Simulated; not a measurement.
# Calculated records

```json
{"subject": "Lattice dynamics of ZrGeTe3 (built on the sites of a database entry of ZrPbO3)", "lattice_ang": [[5.4945, 0.0, 0.0], [0.0, 5.4945, -0.0], [-0.0, -0.0, 5.4945]], "atoms": [["Zr", 0.0, 1.0, 0.0], ["Ge", 0.5, 0.5, 0.5], ["Te", 0.5, 1.0, 1.0], ["Te", 1.0, 0.0, 0.5], ["Te", 0.0, 0.5, 1.0]], "method": "DFT PBEsol, scalar-relativistic, plane waves, PAW", "program": "unnamed code", "settings_of_one_run": "cutoff 420 eV, 6×6×6 k-mesh, 2×2×2 q-mesh, Methfessel-Paxton occupations, smearing width 0.15 eV", "cost": "2 runs, 3.1 min in all on 8 threads of Arm Neoverse V2, shared host (the runs of this entry)", "notes": "The structure was built from a prototype and need not be the compound’s stable phase. The program’s warnings: eigensolver not converged and vibrations at or below zero. With no gap, or one that is small against the smearing, the frequencies hang on the k mesh and the smearing, most of all near Kohn anomalies. Spin-orbit coupling is left out, which can matter for the heavy elements here. A phonon run warned that its eigensolver left some bands unconverged in a pass. The starting cell was built on a prototype and not taken from a measurement, so the phase need not exist. These are harmonic frequencies at zero temperature: anharmonic shifts, linewidths and thermal expansion are left out.", "results": {"space_group_within_0p01_a": "Pm-3m", "volume_per_atom": "33.2 Å³", "electronic_character": "no gap on this mesh", "highest_optical_mode_at_the_zone_centre_no_lo_to_term": "216 cm⁻¹", "lowest_optical_zone_centre_mode": "-118 cm⁻¹", "lowest_mode_on_the_q_mesh_acoustic_modes_at_gamma_apart": "-122 cm⁻¹", "highest_frequency_on_the_path_or_at_a_solved_wavevector": "222 cm⁻¹", "imaginary_modes_on_the_2x2x2_q_mesh": "yes"}}
```

[Logs are printed without paths, hosts, clocks, repeated set-up lines and the standing remarks that a program may print on its own settings, such as how far it seeks lower states.]

[Hosts, paths, dates, database ids (printed as entryN), source tags and the programs' standing remarks are cut or masked in the printed files.]
